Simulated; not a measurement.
# How strongly the parts of twisted 1T-MgBr2 bilayer, 21.79° (42 atoms) bind

How much energy holds the two parts of twisted 1T-MgBr2 bilayer, 21.79° (42 atoms) together, how does it fall off with distance, and how much does it hang on the functional?

Main program and level: unnamed code; Kohn-Sham DFT, revPBE+D3(BJ), PAW (set soft_2), plane waves.

### Step 1. The structure

The cell holds 42 atoms: 14 Mg and 28 Br. Its edges and angles: a = 10.107 Å, b = 10.107 Å, c = 21.120 Å, α = 90.0°, β = 90.0°, γ = 120.0°. It derives from MgBr2 (1T-MgBr2). 1T-MgBr2 (a = 3.82 Å) under 1T-MgBr2 (a = 3.82 Å), bilayer, commensurate cell of 7 unit cells a layer, twist 21.79 deg; facing planes 3.12 Å apart; 12 Å of vacuum; layers as built, displaced by a Gaussian of 0.01 Å. Regions: layer 1, 21 atoms (7 Mg and 14 Br); layer 2, 21 atoms (7 Mg and 14 Br). Vacuum lies along c.

### Step 2. Single point at the start

The forces at the start show how far the geometry lies from a minimum of this functional.

input.yaml

```yaml
crystal:
  lattice:
    - [10.1068, 0.0, 0.0]
    - [-5.0534, 8.75275, 0.0]
    - [0.0, 0.0, 21.12]
  atoms:
    - { symbol: Mg, position: [0.99863, 0.99832, 0.35479] }
    - { symbol: Br, position: [0.19041, 0.23941, 0.42566] }
    - { symbol: Br, position: [0.2402, 0.04899, 0.2841] }
    - { symbol: Mg, position: [0.14548, 0.43048, 0.35488] }
    - { symbol: Br, position: [0.33161, 0.66551, 0.42669] }
    - { symbol: Br, position: [0.38159, 0.47447, 0.28342] }
    - { symbol: Mg, position: [0.28395, 0.85701, 0.35441] }
    - { symbol: Br, position: [0.47694, 0.0958, 0.42649] }
    - { symbol: Br, position: [0.5239, 0.90445, 0.284] }
    - { symbol: Mg, position: [0.4293, 0.28535, 0.35587] }
    - { symbol: Br, position: [0.61893, 0.5223, 0.42661] }
    - { symbol: Br, position: [0.66493, 0.33068, 0.28403] }
    - { symbol: Mg, position: [0.57185, 0.71595, 0.35493] }
    - { symbol: Br, position: [0.76228, 0.95373, 0.42543] }
    - { symbol: Br, position: [0.80872, 0.76043, 0.28424] }
    - { symbol: Mg, position: [0.71403, 0.14188, 0.35593] }
    - { symbol: Br, position: [0.90458, 0.37967, 0.42627] }
    - { symbol: Br, position: [0.95287, 0.18959, 0.28491] }
    - { symbol: Mg, position: [0.85566, 0.57051, 0.35442] }
    - { symbol: Br, position: [0.05018, 0.81217, 0.42639] }
    - { symbol: Br, position: [0.09742, 0.62091, 0.28439] }
    - { symbol: Mg, position: [0.55992, 0.21272, 0.64452] }
    - { symbol: Br, position: [0.79644, 0.40296, 0.71571] }
    - { symbol: Br, position: [0.74879, 0.16369, 0.57409] }
    - { symbol: Mg, position: [0.4147, 0.49513, 0.64455] }
    - { symbol: Br, position: [0.65279, 0.68709, 0.71649] }
    - { symbol: Br, position: [0.60635, 0.44717, 0.5736] }
    - { symbol: Mg, position: [0.70117, 0.92554, 0.64481] }
    - { symbol: Br, position: [0.93815, 0.11602, 0.71582] }
    - { symbol: Br, position: [0.89057, 0.87764, 0.57526] }
    - { symbol: Mg, position: [0.98627, 0.35381, 0.6448] }
    - { symbol: Br, position: [0.2241, 0.54379, 0.71631] }
    - { symbol: Br, position: [0.17671, 0.30622, 0.57335] }
    - { symbol: Mg, position: [0.84231, 0.63862, 0.64448] }
    - { symbol: Br, position: [0.0816, 0.82945, 0.71545] }
    - { symbol: Br, position: [0.03355, 0.59054, 0.57443] }
    - { symbol: Mg, position: [0.12796, 0.06781, 0.64405] }
    - { symbol: Br, position: [0.36656, 0.25657, 0.7157] }
    - { symbol: Br, position: [0.31754, 0.01856, 0.57338] }
    - { symbol: Mg, position: [0.27304, 0.78182, 0.64469] }
    - { symbol: Br, position: [0.5108, 0.97337, 0.71638] }
    - { symbol: Br, position: [0.4623, 0.73428, 0.57377] }
kpoints:
  mp_grid: { grid: [3, 3, 1] }
hamiltonian:
  xc: revpbe
  dispersion: d3bj
scf:
  occupations: { method: fixed }
output:
  forces: true
```

The run is started by

```
dft run input.yaml --threads 4 --pin off --max-ram 15872MiB --backend cpu --events-out ev --progress --plain --runs-dir out
```

Numbers of over 12 decimals in the logs are rounded to 6 here.

Output:

```text
[...]
Pseudopotentials: kind: paw
Pseudopotential: Mg, paw, valence charge 10, recommended cutoff 420 eV (normal), Mg.paw
Pseudopotential: Br, paw, valence charge 7, recommended cutoff 420 eV (normal), Br.paw
[... 5 lines on functional and potentials left out ...]
Crystal: 42 atoms, lattice volume = 1868.324 Å³
Basis set: ecut = 420 eV, 36491 PW (Γ), exchange–correlation on 144×144×288 points (8 copies of the dense FFT grid, shifted against one another)
Bands: 210, of which v1, the nominal top of the filled ones, is band 168 counted from 1 (167 counted from 0)
Symmetry: 1 space group operations
Space group: P1 (ITA 1), of the structure as read, at distance tolerance 1.2e-4 Å
k-points: 5 of 9 (time reversal used)
[... 7 lines on functional and potentials left out ...]
Initial density: superposition of atomic densities (neutral atoms: chi_scale 0, normalization atom), corrected by the library's trained network
Initial wavefunctions: pseudopotential atomic-orbital guess
[...]
SCF iter   1: F=—  HF=-105097.450933 eV  |F-HF|=—  |Δ(HF+E_count)|=         —  Δρ=1.39e-3  dr2=3.42e-2  ethr=1.77e-3  ⟨swp⟩=6.6  Hψ=3681  notcnv=0  defer=193
preconditioner: auto → Resta (q_TF=auto, 2.050 Å⁻¹)  ε∞=2.2  [insulator: Δε(μ)=4.766 eV  Ē_g=11.759 eV  n_scr=270 (ndim 8)  ℏωp=12.9 eV  f_vac=0.418  ε∞_Penn≈2.2  vacuum switching on, ρ_ref=1.0e-2 e/Å³]
[...]
SCF iter   6: F=—  HF=-105097.469830 eV  |F-HF|=—  |Δ(HF+E_count)|=   6.57e-6  Δρ=2.85e-6  dr2=5.04e-7  ethr=7.35e-10  ⟨swp⟩=2.0  Hψ=1646  notcnv=0  defer=197
SCF iter   7: F=-105097.469830 eV  HF=-105097.469830 eV  |F-HF|=2.72e-8  |Δ(HF+E_count)|=   8.31e-8  Δρ=9.45e-7  dr2=5.91e-8  ethr=2.98e-11  ⟨swp⟩=3.0  Hψ=3848  notcnv=0
SCF 1 converged in 7 iterations: F = -105097.469830 eV  dr2 = 5.91e-8
[...]
SCF converged after 7 iterations
Free energy (F): -105097.469830 eV
Harris-Foulkes:  -105097.469830 eV  (|F-HF|=2.72e-8)
Internal energy: -105097.469830 eV  (E = F + TS)
E sigma→0 (E₀):  -105097.469830 eV
Fermi energy:    -1.209758 eV
--- Per-component energies (eV) ---
[...]
Σ components = -105097.469830   (vs F -105097.469830, Δ=0.00e0)
--- Forces (eV/Å), atoms counted from 1 ---
  atom   1  Mg     0.10028706     0.09300214     0.04156489
  atom   2  Br     0.14158254    -0.18534013    -0.33557574
  atom   3  Br    -0.05617731    -0.04634808    -0.16049323
  atom   4  Mg    -0.03258523    -0.05857860     0.02942466
[...]
atom  42  Br     0.18650236     0.08414608     0.18826636
  max |Σ_I F_I| component: 4.49e-6 eV/Å
```

Wall time 62 s (4 threads of Arm Neoverse V1, shared host); peak memory 5.9 GiB; 4.1 min of CPU time.

Reading the cycles: dr2 is the Hartree energy of the density residual (eV), the measure of convergence; HF is the Harris–Foulkes estimate of the energy, which meets the free energy F at convergence.

The r.m.s. force at the start is 0.11 eV/Å.

### Step 3. Relaxation

With the cell held, the atoms are moved downhill towards a nearby minimum.

input.yaml

```yaml
crystal:
  lattice:
    - [10.1068, 0.0, 0.0]
    - [-5.0534, 8.75275, 0.0]
    - [0.0, 0.0, 21.12]
  atoms:
    [... the 42 atom lines of step 2 ...]
kpoints:
  mp_grid: { grid: [3, 3, 1] }
hamiltonian:
  xc: revpbe
  dispersion: d3bj
scf:
  occupations: { method: fixed }
output:
  forces: true
relax:
  f_tol: 0.05
  max_steps: 120
```

Output:

```text
[...]
Crystal: 42 atoms, lattice volume = 1868.324 Å³
Basis set: ecut = 420 eV, 36491 PW (Γ), exchange–correlation on 144×144×288 points (8 copies of the dense FFT grid, shifted against one another)
Bands: 210, of which v1, the nominal top of the filled ones, is band 168 counted from 1 (167 counted from 0)
Symmetry: 1 space group operations
[...]
k-points: 5 of 9 (time reversal used)
[...]
SCF iter   1: F=—  HF=-105097.450934 eV  |F-HF|=—  |Δ(HF+E_count)|=         —  Δρ=1.39e-3  dr2=3.42e-2  ethr=1.77e-3  ⟨swp⟩=6.6  Hψ=3681  notcnv=0  defer=193
[...]
SCF iter   6: F=-105097.469830 eV  HF=-105097.469830 eV  |F-HF|=2.14e-7  |Δ(HF+E_count)|=   6.55e-6  Δρ=2.82e-6  dr2=4.95e-7  ethr=7.40e-10  ⟨swp⟩=1.2  Hψ=2730  notcnv=0
SCF 1 converged in 6 iterations: F = -105097.469830 eV  dr2 = 4.95e-7
[...]
relax step   1: F+E_penalty+E_count = -105097.46982967 eV  Δ(F+E_penalty+E_count) = +0.000e0 eV  max|allowed force component| = 4.629e-1 eV/Å  Δτ_max = 0.0000 Å  (6 SCF iters, dr2 threshold 6.25e-5 eV, accepted)
[...]
relax step   2: F+E_penalty+E_count = -105097.66041386 eV  Δ(F+E_penalty+E_count) = -1.906e-1 eV  max|allowed force component| = 4.211e-1 eV/Å  Δτ_max = 0.1943 Å  (5 SCF iters, dr2 threshold 1.34e-5 eV, accepted)
[...]
relax step   3: F+E_penalty+E_count = -105097.80206379 eV  Δ(F+E_penalty+E_count) = -1.416e-1 eV  max|allowed force component| = 3.612e-2 eV/Å  Δτ_max = 0.1064 Å  (5 SCF iters, dr2 threshold 1.11e-5 eV, accepted)
[...]
relax step   4: F+E_penalty+E_count = -105097.80206805 eV  Δ(F+E_penalty+E_count) = -4.259e-6 eV  max|allowed force component| = 3.651e-2 eV/Å  Δτ_max = 0.0000 Å  (4 SCF iters, accepted)
SCF converged after 4 iterations
Free energy (F): -105097.802068 eV
[...]
Internal energy: -105097.802068 eV  (E = F + TS)
E sigma→0 (E₀):  -105097.802068 eV
Fermi energy:    -1.341970 eV
[...]
--- Forces (eV/Å), atoms counted from 1 ---
  atom   1  Mg    -0.00189967    -0.00208016     0.00810340
  atom   2  Br     0.00027547     0.00350095     0.00228600
  atom   3  Br    -0.00236240     0.00036811    -0.01410158
  atom   4  Mg    -0.00475591     0.00207600     0.00159978
  atom   5  Br    -0.00228962    -0.00349185    -0.00723792
  atom   6  Br     0.00021793     0.00106444    -0.01985878
  atom   7  Mg     0.00213794    -0.00016458     0.00836582
  atom   8  Br     0.00309544     0.00026603    -0.01923197
  atom   9  Br     0.00167417    -0.00170236    -0.01718798
  atom  10  Mg     0.00286297    -0.00087642    -0.00751937
  atom  11  Br     0.00255471    -0.00093180     0.00812128
  atom  12  Br    -0.00326025    -0.00441871    -0.01797086
  atom  13  Mg     0.00691863     0.00499814     0.00026367
  atom  14  Br    -0.00367149     0.00369466    -0.03443040
[...]
atom  41  Br     0.00009547     0.00208117     0.01660976
  atom  42  Br    -0.00145435     0.00284774     0.01054830
  max |Σ_I F_I| component: 1.06e-5 eV/Å
--- Relaxed structure (4 steps of the walk, 4 accepted, 0 SCFs on fresh bases) ---
  F+E_penalty+E_count = -105097.80206805 eV   max|allowed force component| = 3.651e-2 eV/Å
  atoms:
    - { symbol: Mg, position: [0.999165, 0.998259, 0.348613] }
    - { symbol: Br, position: [0.191637, 0.236123, 0.418508] }
    - { symbol: Br, position: [0.238053, 0.046103, 0.276054] }
    - { symbol: Mg, position: [0.142356, 0.427538, 0.347758] }
[...]
- { symbol: Br, position: [0.465132, 0.734857, 0.580470] }
```

Run time: 3 min. Hardware: 4 threads; peak memory 5.9 GiB.

The relaxation converged after 4 steps, 0.332 eV below its start, with a largest force component of 0.037 eV/Å.

[end of part 1 of 3]

[Logs are printed without paths, hosts, clocks, repeated set-up lines and the standing remarks that a program may print on its own settings, such as how far it seeks lower states.]

[Hosts, paths, dates, database ids (printed as entryN), source tags and the programs' standing remarks are cut or masked in the printed files.]
